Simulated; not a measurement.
Computed results, one entry a study.

### Bismuthene bilayer (AA) in a perpendicular field

The cell holds 4 atoms: 4 Bi. Its edges and angles: a = 4.299 Å, b = 4.299 Å, c = 24.429 Å, α = 90.0°, β = 90.0°, γ = 120.0°. Regions: layer 1: bismuthene, 2 atoms (2 Bi); layer 2: bismuthene, 2 atoms (2 Bi). Vacuum lies along c.

```xyz
4
Lattice="4.2987 0.0000 0.0000 -2.1494 3.7228 0.0000 0.0000 0.0000 24.4290" Properties=species:S:1:pos:R:3
Bi    2.1494    1.2409    9.0000
Bi    0.0000    2.4819   10.7471
Bi    2.1494    1.2409   13.6818
Bi    0.0000    2.4819   15.4290
```

- method: plane-wave DFT, PBE-D3(BJ), built-in PAW (and 9 further levels or steps)
- program: unnamed code
- settings of one run: cutoff 420 eV, 12×12×1 k-mesh, smearing width 0.05 eV, 2 layers, stack bismuthene bilayer (AA)
- cost: 17 runs, 5.2 min in all on 4 threads of Arm Neoverse V2, shared host (the runs of this entry)
- notes: The program’s warnings: xc potential rough in thin density. Across the functionals the thickness runs from 9.23 to 9.35 Å; those runs use a coarser k-mesh, so they are to be compared with each other. Semilocal functionals give gaps that are too small, and excitons are not included. Spin-orbit coupling is left out, which matters for the bands of elements this heavy.
- gap without field: 0.251 eV
- ionisation energy, upper face: 4.02 eV
- electron affinity, upper face: 3.77 eV
- equivalent conductor thickness, atoms held: 9.31 Å
- equivalent conductor thickness, LDA: 9.32 Å
- equivalent conductor thickness, PBE: 9.35 Å
- equivalent conductor thickness, r2SCAN: 9.23 Å
- equivalent conductor thickness, HSE06: 9.25 Å

The induced dipole equals that of a perfect conductor 9.31 Å thick, while the outer atoms lie 6.43 Å apart; an out-of-plane ε follows only once a thickness t is chosen, by 1 − 1/ε = 9.31 Å / t. The gap stays within 0.01 eV of 0.25 eV over the fields run, up to 0.3 V/Å in size.

[Logs are printed without paths, hosts, clocks, repeated set-up lines and the standing remarks that a program may print on its own settings, such as how far it seeks lower states.]

[Hosts, paths, dates, database ids (printed as entryN), source tags and the programs' standing remarks are cut or masked in the printed files.]

[Maps of the electrostatic potential energy from the program leave out the sawtooth potential of an applied field or a dipole correction, so their vacuum need not be flat; planar profiles and work functions include it.]
